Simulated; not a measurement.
# Simulated STM of Ni(110)-(1x3) missing row, part 2 of 4

What would an STM show on Ni(110)-(1x3) missing row at several biases?

Plane-wave DFT, r2SCAN, built-in PAW (the session's first sound run).

So far, work function, upper face (eV): step 2 (relaxation) 4.51.

**3. Images and spectra**

This step: plane-wave DFT, r2SCAN, built-in PAW; Tersoff-Hamann images.

In the Tersoff-Hamann model the current follows the density of the states between the Fermi level and the bias, at the tip's place. That density is a faint tail, so the mesh is dense, empty bands are added and converged tightly, and narrow windows give the spectrum.

File input.yaml:

```yaml
crystal:
  lattice:
    - [10.56, 0.0, 0.0]
    - [0.0, 2.4890158698, 0.0]
    - [0.0, 0.0, 21.9780317396]
  atoms:
    - { symbol: Ni, position: [1.7e-09, 0.0, 0.3867498282], spin: 0.7 }
    - { symbol: Ni, position: [0.3333333317, 0.0, 0.3867498282], spin: 0.7 }
    - { symbol: Ni, position: [0.6666666667, 0.0, 0.3867498282], spin: 0.7 }
    - { symbol: Ni, position: [0.1666666667, 0.5, 0.4433749141], spin: 0.7 }
    - { symbol: Ni, position: [0.5000000017, 0.5, 0.4433749141], spin: 0.7 }
    - { symbol: Ni, position: [0.8333333317, 0.5, 0.4433749141], spin: 0.7 }
    - { symbol: Ni, position: [0.0001396224, 0.0, 0.4959691873], spin: 0.7 }
    - { symbol: Ni, position: [0.3331937109, 0.0, 0.4959691873], spin: 0.7 }
    - { symbol: Ni, position: [0.6666666667, 0.0, 0.5011333534], spin: 0.7 }
    - { symbol: Ni, position: [0.1666666667, 0.5, 0.5553492168], spin: 0.7 }
    - { symbol: Ni, position: [0.4974625293, 0.5, 0.5540016747], spin: 0.7 }
    - { symbol: Ni, position: [0.835870804, 0.5, 0.5540016747], spin: 0.7 }
    - { symbol: Ni, position: [0.0009545702, 0.0, 0.6045718675], spin: 0.7 }
    - { symbol: Ni, position: [0.3323787631, 0.0, 0.6045718675], spin: 0.7 }
magnetization:
  spin_polarized: true
kpoints:
  mp_grid: { grid: [6, 24, 1] }
hamiltonian:
  xc: r2scan
scf:
  occupations: { method: fermi_dirac, width: 0.05 }
  convergence: { dr2_threshold: 1.0e-09 }
  n_extra_bands: 28
efield:
  axis: 3
  dipole_correction: true
  ramp_position: 0.97
  ramp_width: 0.06
output:
  band_densities:
    - { e_range: [-0.1, 0] }
    - { e_range: [-0.5, 0] }
    - { e_range: [-1.0, 0] }
    - { e_range: [0, 0.1] }
    - { e_range: [0, 0.5] }
    - { e_range: [0, 1.0] }
    - { e_range: [-2.0, -1.8] }
    - { e_range: [-1.8, -1.6] }
    - { e_range: [-1.6, -1.4] }
    - { e_range: [-1.4, -1.2] }
    - { e_range: [-1.2, -1.0] }
    - { e_range: [-1.0, -0.8] }
    - { e_range: [-0.8, -0.6] }
    - { e_range: [-0.6, -0.4] }
    - { e_range: [-0.4, -0.2] }
    - { e_range: [-0.2, 0.0] }
    - { e_range: [0.0, 0.2] }
    - { e_range: [0.2, 0.4] }
    - { e_range: [0.4, 0.6] }
    - { e_range: [0.6, 0.8] }
    - { e_range: [0.8, 1.0] }
    - { e_range: [1.0, 1.2] }
    - { e_range: [1.2, 1.4] }
    - { e_range: [1.4, 1.6] }
    - { e_range: [1.6, 1.8] }
    - { e_range: [1.8, 2.0] }
  band_residual_tolerance: 0.0001
  dos: { projected: true, e_range: [-5, 4] }
  write_potential: true
  write_density: true
  volumetric_format: npy
```

Command:

```console
dft run input.yaml --threads 8 --pin off --max-ram 12288MiB --backend cpu --events-out ev --progress --plain --runs-dir out
```

Numbers of over 12 decimals in the logs are rounded to 6 here.

The program printed:

```text
Warning: the band count 154 (scf.n_extra_bands) hosts the net moment |M| = 9.8000 μB (N_el = 252) but caps the reachable moment at 2·n_bands − N_el = 56.0000 μB, below the 158 bands that the automatic rule leaves for it — a moment growing past the seed, or the majority channel's smearing tail, pins there with fewer empty majority states than that count leaves; raise or omit scf.n_extra_bands unless the cap is intended
[...]
Crystal: 14 atoms, lattice volume = 577.671 Å³
Basis set: ecut = 500 eV, 14763 PW (Γ), exchange–correlation on 320×80×648 points (64 copies of the dense FFT grid, shifted against one another)
Bands: 154, of which v1, the nominal top of the filled ones, is band 126 counted from 1 (125 counted from 0)
Symmetry: 4 space group operations
k-points: 52 of 144
[...]
Starting moments: Σ|m| = 9.8 μB on 14 of 14 sites
[...]
SCF iter   1: F=—  HF=-81808.872507 eV  |F-HF|=—  |Δ(HF+E_count)|=         —  Δρ=2.49e-2 (↑2.49e-2 ↓2.22e-2)  dr2=1.48e1  dr2_τ=8.94e-2  dr2_m=2.07e0  M=11.392 μB ∫|m|=12.077 μB  β_m=1.00  ethr=3.10e-3  p=0.000 e·Å  D=4.25e-8 V/Å  ΔV_dip=-0.00 eV  dr2_dipole=4.03e-2  V_vac-E_F(+/−)=7.41/7.41 eV  ⟨swp⟩=9.9  Hψ=82561  notcnv=0  defer=711
[...]
SCF iter  45: F=-81825.619067 eV  HF=-81825.619067 eV  |F-HF|=7.86e-10  |Δ(HF+E_count)|=  7.28e-11  Δρ=2.38e-7 (↑3.30e-8 ↓2.38e-7)  dr2=6.43e-10  dr2_τ=8.11e-13  dr2_m=5.86e-11  M=11.311 μB ∫|m|=13.829 μB  ethr=1.00e-12  p=-0.046 e·Å  D=-1.43e-2 V/Å  ΔV_dip=0.31 eV  dr2_dipole=1.88e-11  V_vac-E_F(+/−)=4.54/4.23 eV  ⟨swp⟩=7.8  Hψ=43571  notcnv=0
SCF 1 converged in 45 iterations: F = -81825.619067 eV  dr2 = 6.43e-10
[...]
Symmetry: 2 space group operations
k-points: 52 of 144 (time reversal used)
[...]
SCF iter   4: F=—  HF=-81825.619067 eV  |F-HF|=—  |Δ(HF+E_count)|=   5.85e-8  Δρ=3.24e-6 (↑2.91e-6 ↓3.24e-6)  dr2=5.70e-7  dr2_τ=3.85e-10  dr2_m=6.49e-10  M=11.311 μB ∫|m|=13.829 μB  β_m=1.20  ethr=1.00e-12  p=-0.046 e·Å  D=-1.43e-2 V/Å  ΔV_dip=0.31 eV  dr2_dipole=7.07e-8  V_vac-E_F(+/−)=4.54/4.23 eV  ⟨swp⟩=1.3  Hψ=56209  notcnv=0  κ⁻¹=5.4e-1(r=2)
WARN: The input density's exchange-correlation potential varies sharply where the density is thin. Do not read a vacuum level from v_tot or v_xc, or from such a field of the output density. On a cell that repeats whose density bears no net charge and no dipole along the vacuum's axis use v_es (v_loc + v_h of the components); under efield.dipole_correction with no amplitude use v_es + v_field, which holds any external [...]
this state was not tested for a lower state beside it, because the mixer in use, unlike msr1, does not test its closes by its own steps (another_mixer; see scf.mixing.algorithm and scf.lower_state_search)
NSCF: frozen V_eff on 11 k-points
[...]
SCF converged after 45 iterations
[...]
Magnetization: 11.3115 μB (131.6557 up, 120.3443 down)
Absolute magnetization: 13.8402 μB (∫|ρ↑−ρ↓|, with the PAW one-centre terms)
[...]
Per-site moments (μB) at R_I (Å): [(0.924788, 0.990176), (0.924788, 0.990176), (1.022899, 1.026719), (0.749624, 1.008506), (0.753591, 1.002996), (0.753591, 1.002996), (0.842872, 0.984592), (0.842872, 0.984592), (0.778141, 1.018094), (0.855387, 0.991833), (0.914695, 0.995410), (0.914695, 0.995410), (0.937031, 0.984592), (0.937031, 0.984592)]
Free energy (F): -81825.619067 eV
[...]
Internal energy: -81825.505084 eV  (E = F + TS)
E sigma→0 (E₀):  -81825.562075 eV
Entropy (-TS):   -0.113983 eV (-8.142 meV/atom)
Fermi energy:    1.596544 eV
Dipole field:    D = -0.014299 V/Å  (p = -0.045650 e·Å, saw-weighted, corrected)
Work function:   Φ+ = 4.5432 eV   Φ− = 4.2289 eV
[...]
--- Band table (eV; the first three rows and the last of 104) ---
  k-point 0 ↑: bands = [... 122 lower, 0.2975, 0.3300, 0.3366, 0.3693, 0.5069, 0.5283, 0.5506, 0.5670, ... 24 higher]
  k-point 1 ↑: bands = [... 122 lower, 0.2659, 0.3379, 0.3439, 0.3818, 0.5000, 0.5120, 0.5329, 0.5440, ... 24 higher]
  k-point 2 ↑: bands = [... 122 lower, 0.2766, 0.3330, 0.3343, 0.4256, 0.4814, 0.4842, 0.4925, 0.5144, ... 24 higher]
  k-point 51 ↓: bands = [... 122 lower, 2.1342, 2.2050, 2.3237, 2.3352, 2.5579, 2.9131, 3.1638, 3.2869, ... 24 higher]
--- Band densities, each state counted as filled ---
  window                                       electrons  max residual (eV)  cut levels
  e_range: [-0.1, 0]                 0.145833 + 0.944444             2.4e-6           0
  e_range: [-0.5, 0]                 0.965278 + 7.402778             2.4e-6           0
  e_range: [-1, 0]                  2.694444 + 16.305556             2.4e-6           0
  e_range: [0, 0.1]                  0.291667 + 1.062500             7.0e-6           0
  e_range: [0, 0.5]                  1.145833 + 7.520833             8.3e-6           0
  e_range: [0, 1]                   2.152778 + 11.888889             1.3e-5           0
  e_range: [-2, -1.8]                4.534722 + 3.534722             2.2e-6           0
  e_range: [-1.8, -1.6]              3.868056 + 4.194444             2.3e-6           0
  e_range: [-1.6, -1.4]              5.305556 + 4.027778             2.2e-6           0
  e_range: [-1.4, -1.2]              5.048611 + 4.284722             2.2e-6           0
  e_range: [-1.2, -1]                5.638889 + 3.756944             2.2e-6           0
  e_range: [-1, -0.8]                0.916667 + 3.576389             2.1e-6           0
  e_range: [-0.8, -0.6]              0.409722 + 3.618056             2.3e-6           0
  e_range: [-0.6, -0.4]              0.590278 + 3.416667             2.3e-6           0
  e_range: [-0.4, -0.2]              0.472222 + 3.187500             2.2e-6           0
  e_range: [-0.2, 0]                 0.305556 + 2.506944             2.4e-6           0
  e_range: [0, 0.2]                  0.541667 + 2.500000             7.0e-6           0
  e_range: [0.2, 0.4]                0.458333 + 3.104167             7.6e-6           0
  e_range: [0.4, 0.6]                0.312500 + 3.743056             9.2e-6           0
  e_range: [0.6, 0.8]                0.423611 + 1.791667             1.3e-5           0
  e_range: [0.8, 1]                  0.416667 + 0.750000             1.2e-5           0
  e_range: [1, 1.2]                  0.465278 + 0.583333             3.9e-5           0
  e_range: [1.2, 1.4]                0.333333 + 0.409722             4.4e-5           0
  e_range: [1.4, 1.6]                0.479167 + 0.479167             2.4e-5           0
  e_range: [1.6, 1.8]                0.520833 + 0.729167             4.0e-5           0
  e_range: [1.8, 2]                  0.500000 + 0.368056             4.8e-5           0
```

It took 29 min on 8 threads of Arm Neoverse V2, shared host; peak memory 9.8 GiB.

This step gave:

| Quantity | Value |
| --- | --- |
| energy at zero smearing | -81825.5621 eV |
| total moment | 11.31 μB |
| work function, upper face | 4.543 eV |
| work function, lower face | 4.229 eV |
| dipole along the normal | -0.04565 e·Å |
| decay constant at -0.1 V | 1.210 Å⁻¹ |
| decay constant at -0.5 V | 1.198 Å⁻¹ |
| decay constant at -1 V | 1.205 Å⁻¹ |
| decay constant at +0.1 V | 1.210 Å⁻¹ |
| decay constant at +0.5 V | 1.131 Å⁻¹ |
| decay constant at +1 V | 1.132 Å⁻¹ |
| step between the vacuum levels | 0.3143 eV |

Tip height over the top atom over a1 and a2. Constant current at the density 1.246e-07 e/Å^3, sample bias +0.1 V, tip polarisation 0.4 along the up spin.

Ten even steps from '0' (4.83 Å) to '9' (5.08 Å):
```
987655678999875310002468999
987655678999875310002468999
987655678999875310002468999
987655678999875310002468999
987655678999875310002468999
987655678999875310002468999
987655678999875310002468999
987655678999875310002468999
987655678999875310002468999
987655678999875310002468999
987655678999875310002468999
987655678999875310002468999
987655678999875310002468999
987655678999875310002468999
987655678999875310002468999
987655678999875310002468999
987655678999875310002468999
987655678999875310002468999
987655678999875310002468999
987655678999875310002468999
```
Columns: a1 from 0 to 0.975; rows upwards: a2 from 0 to 0.95.

Tip height over the top atom over a1 and a2. Constant current at the density 9.172e-08 e/Å^3, sample bias -0.1 V, tip polarisation 0.4 along the up spin.

Ten even steps from '0' (4.62 Å) to '9' (5.12 Å):
```
999888899999875310002467999
999888899999875310002467999
999888899999875310002467999
999888899999875310002467899
999888899999875310002467899
999888899999875310002467899
999888899999875310002467899
999888899999875310002467899
999888899999875310002467899
999888899999875310002467899
999888899999875310002467899
999888899999875310002467899
999888899999875310002467899
999888899999875310002467899
999888899999875310002467899
999888899999875310002467899
999888899999875310002467999
999888899999875310002467999
999888899999875310002467999
999888899999875310002467999
```
Columns: a1 from 0 to 0.975; rows upwards: a2 from 0 to 0.95.

Tip height over the top atom over a1 and a2. Constant current at the density 9.462e-05 e/Å^3, sample bias -0.5 V.

Ten even steps from '_' (2.25 Å) to '@' (3.22 Å):
```
@@@@%%%%####%%%%@@@@@@@@%%##++--..______::==**##%%@@@@
@@@@%%%%####%%%%@@@@@@@@%%##++--..______::==**##%%@@@@
@@@@%%######%%%%@@@@@@@@%%##++--..______::==**##%%@@@@
@@@@%%######%%%%@@@@@@@@%%##++--..______::==**##%%@@@@
@@@@%%########%%@@@@@@@@%%##++--..______::==**##%%@@@@
@@@@%%########%%@@@@@@@@%%##++--..______::==**##%%@@@@
@@@@%%########%%@@@@@@@@%%##++--..______::==**##%%@@@@
@@@@%%########%%@@@@@@@@%%##++--..______::==**##%%@@@@
@@@@%%########%%@@@@@@@@%%##++--..______::==**##%%@@@@
@@@@%%########%%@@@@@@@@%%##++--..______::==**##%%@@@@
@@@@%%########%%@@@@@@@@%%##++--..______::==**##%%@@@@
@@@@%%########%%@@@@@@@@%%##++--..______::==**##%%@@@@
@@@@%%########%%@@@@@@@@%%##++--..______::==**##%%@@@@
@@@@%%########%%@@@@@@@@%%##++--..______::==**##%%@@@@
@@@@%%########%%@@@@@@@@%%##++--..______::==**##%%@@@@
@@@@%%######%%%%@@@@@@@@%%##++--..______::==**##%%@@@@
@@@@%%######%%%%@@@@@@@@%%##++--..______::==**##%%@@@@
@@@@%%%%####%%%%@@@@@@@@%%##++--..______::==**##%%@@@@
@@@@%%%%####%%%%@@@@@@@@%%##++--..______::==**##%%@@@@
@@@@%%%%####%%%%@@@@@@@@%%##++--..______::==**##%%@@@@
```
Columns: a1 from 0 to 0.975; rows upwards: a2 from 0 to 0.95.

Tip height over the top atom over a1 and a2. Constant current at the density 1.496e-06 e/Å^3, sample bias -1 V, tip polarisation 0.4 along the up spin.

Ten even steps from '_' (4.44 Å) to '@' (5.15 Å):
```
@@@@@@@@@@@@@@@@@@@@@@%%##**==--..______::--++##%%@@@@
@@@@@@@@@@@@@@@@@@@@@@%%##**==--..______::--++##%%@@@@
@@@@@@@@@@@@@@@@@@@@@@%%##**==--..______::--++##%%@@@@
@@@@@@@@@@@@@@@@@@@@@@%%##**==--..______::--++##%%@@@@
@@@@@@@@@@@@@@@@@@@@@@%%##**==--..______::--++##%%@@@@
@@@@@@@@@@@@@@@@@@@@@@%%##**==--..______::--++##%%@@@@
@@@@@@@@@@@@@@@@@@@@@@%%##**==--..______::--++##%%@@@@
@@@@@@@@@@@@@@@@@@@@@@%%##**==--..______::--++##%%@@@@
@@@@@@@@@@@@@@@@@@@@@@%%##**==--..______::--++##%%@@@@
@@@@@@@@@@@@@@@@@@@@@@%%##**==--..______::--++##%%@@@@
@@@@@@@@@@@@@@@@@@@@@@%%##**==--..______::--++##%%@@@@
@@@@@@@@@@@@@@@@@@@@@@%%##**==--..______::--++##%%@@@@
@@@@@@@@@@@@@@@@@@@@@@%%##**==--..______::--++##%%@@@@
@@@@@@@@@@@@@@@@@@@@@@%%##**==--..______::--++##%%@@@@
@@@@@@@@@@@@@@@@@@@@@@%%##**==--..______::--++##%%@@@@
@@@@@@@@@@@@@@@@@@@@@@%%##**==--..______::--++##%%@@@@
@@@@@@@@@@@@@@@@@@@@@@%%##**==--..______::--++##%%@@@@
@@@@@@@@@@@@@@@@@@@@@@%%##**==--..______::--++##%%@@@@
@@@@@@@@@@@@@@@@@@@@@@%%##**==--..______::--++##%%@@@@
@@@@@@@@@@@@@@@@@@@@@@%%##**==--..______::--++##%%@@@@
```
Columns: a1 from 0 to 0.975; rows upwards: a2 from 0 to 0.95.

Density over a1 and a2. Constant height 5 Å over the top atom, sample bias +0.5 V, tip polarisation 0.4 along the up spin.

Ten even steps from '_' (0.36 × 1e-6 e/Å³) to '@' (1.15 × 1e-6 e/Å³):
```
@@@@@@@@@@@@@@@@@@@@@@%%##++--::________..::==**##@@@@
@@@@@@@@@@@@@@@@@@@@@@%%##++--::________..::==**##@@@@
@@@@@@@@@@@@@@@@@@@@@@%%##++--::________..::==**##@@@@
@@@@@@@@@@@@@@@@@@@@@@%%##++--::________..::==**##@@@@
@@@@@@@@@@@@@@@@@@@@@@%%##++--::________..::==**##@@@@
@@@@@@@@@@@@@@@@@@@@@@%%##++--::________..::==**##@@@@
@@@@@@@@@@@@@@@@@@@@@@%%##++--::________..::==**##@@@@
@@@@@@@@@@@@@@@@@@@@@@%%##++--::________..::==**##@@@@
@@@@@@@@@@@@@@@@@@@@@@%%##++--::________..::==**##@@@@
@@@@@@@@@@@@@@@@@@@@@@%%##++--::________..::==**##@@@@
@@@@@@@@@@@@@@@@@@@@@@%%##++--::________..::==**##@@@@
@@@@@@@@@@@@@@@@@@@@@@%%##++--::________..::==**##@@@@
@@@@@@@@@@@@@@@@@@@@@@%%##++--::________..::==**##@@@@
@@@@@@@@@@@@@@@@@@@@@@%%##++--::________..::==**##@@@@
@@@@@@@@@@@@@@@@@@@@@@%%##++--::________..::==**##@@@@
@@@@@@@@@@@@@@@@@@@@@@%%##++--::________..::==**##@@@@
@@@@@@@@@@@@@@@@@@@@@@%%##++--::________..::==**##@@@@
@@@@@@@@@@@@@@@@@@@@@@%%##++--::________..::==**##@@@@
@@@@@@@@@@@@@@@@@@@@@@%%##++--::________..::==**##@@@@
@@@@@@@@@@@@@@@@@@@@@@%%##++--::________..::==**##@@@@
```
Columns: a1 from 0 to 0.975; rows upwards: a2 from 0 to 0.95.

Table of local density of states 4 A over the top atom by energy, zero at the Fermi level; values in e/(Å³ eV):

| energy (eV) | mean over the cell | over Ni (atom 13) |
| --- | --- | --- |
| -1.90 | 5.7e-6 | 9.0e-6 |
| -1.70 | 5.1e-6 | 8.1e-6 |
| -1.50 | 5.5e-6 | 9.4e-6 |
| -1.30 | 5.5e-6 | 9.4e-6 |
| -1.10 | 6.6e-6 | 1.1e-5 |
| -0.90 | 1.7e-5 | 2.7e-5 |
| -0.70 | 1.1e-5 | 1.8e-5 |
| -0.50 | 1.7e-5 | 2.5e-5 |
| -0.30 | 2.0e-5 | 3.1e-5 |
| -0.10 | 1.7e-5 | 2.4e-5 |
| -0.05 | 1.1e-5 | 1.5e-5 |
| 0.05 | 1.2e-5 | 1.6e-5 |
| 0.10 | 1.1e-5 | 1.5e-5 |
| 0.30 | 2.6e-5 | 3.7e-5 |
| 0.50 | 3.4e-5 | 5.3e-5 |
| 0.70 | 2.4e-5 | 3.7e-5 |
| 0.90 | 2.0e-5 | 2.9e-5 |
| 1.10 | 2.1e-5 | 3.0e-5 |
| 1.30 | 7.8e-5 | 1.2e-4 |
| 1.50 | 7.4e-5 | 1.1e-4 |
| 1.70 | 1.8e-4 | 2.7e-4 |
| 1.90 | 1.4e-4 | 2.2e-4 |

Spin polarisation of the vacuum states at 4 A against energy, zero at the Fermi level:

```csv
energy (eV),mean over the cell,over Ni (atom 13)
-1.90,0.383,0.397
-1.70,-0.0587,-0.0417
-1.50,0.387,0.452
-1.30,-0.185,-0.0701
-1.10,-0.335,-0.209
-0.90,0.523,0.558
-0.70,0.423,0.479
-0.50,-0.0207,0.00516
-0.30,-0.105,-0.146
-0.10,-0.270,-0.217
-0.05,-0.0388,0.0405
0.05,0.367,0.406
0.10,0.262,0.333
0.30,-0.481,-0.491
0.50,-0.692,-0.732
0.70,-0.464,-0.541
0.90,-0.446,-0.450
1.10,-0.131,-0.147
1.30,0.762,0.767
1.50,0.808,0.823
1.70,-0.0483,-0.0395
1.90,-0.304,-0.296
```

States from -0.1 to 0 eV. Table of planar mean of the window's density by height over the top atom:

```csv
height over the top atom (Å),planar mean of the window's density (e/Å³)
1.50,3.3e-4
1.75,2.0e-4
2.00,1.2e-4
2.25,6.6e-5
2.50,3.8e-5
2.75,2.1e-5
3.00,1.2e-5
3.25,6.5e-6
3.50,3.6e-6
3.75,2.0e-6
4.00,1.1e-6
4.25,5.9e-7
4.50,3.2e-7
4.75,1.7e-7
5.00,9.4e-8
5.25,5.1e-8
5.50,2.8e-8
5.75,1.5e-8
6.00,8.2e-9
6.25,4.5e-9
6.50,2.4e-9
6.75,1.3e-9
7.00,7.2e-10
```

Projected DOS per atom over height of the atomic layer and energy from the Fermi level. Layers: Ni3 Ni3 Ni3 Ni3 Ni2 from below.

Ten even steps from '_' (0.11 states/eV) to '@' (3.56 states/eV), each cell a mean:
```
__________
__________
__________
__________
__________
__________
__________
..________
==::--::--
::::::----
--==::::--
==--------
%%@@%%##%%
@@####%%%%
%%**####@@
**++==++**
++**++****
++++++++==
====--====
::--==--::
..::==--::
__..::..__
```
Columns: height of the atomic layer (Å) from 8.5 to 13.3 (not evenly spaced); rows upwards: energy from the Fermi level (eV) from -4.97 to 3.92.

(Part 2 of 4 ends here.)

[Logs are printed without paths, hosts, clocks, repeated set-up lines and the standing remarks that a program may print on its own settings, such as how far it seeks lower states.]

[Hosts, paths, dates, database ids (printed as entryN), source tags and the programs' standing remarks are cut or masked in the printed files.]
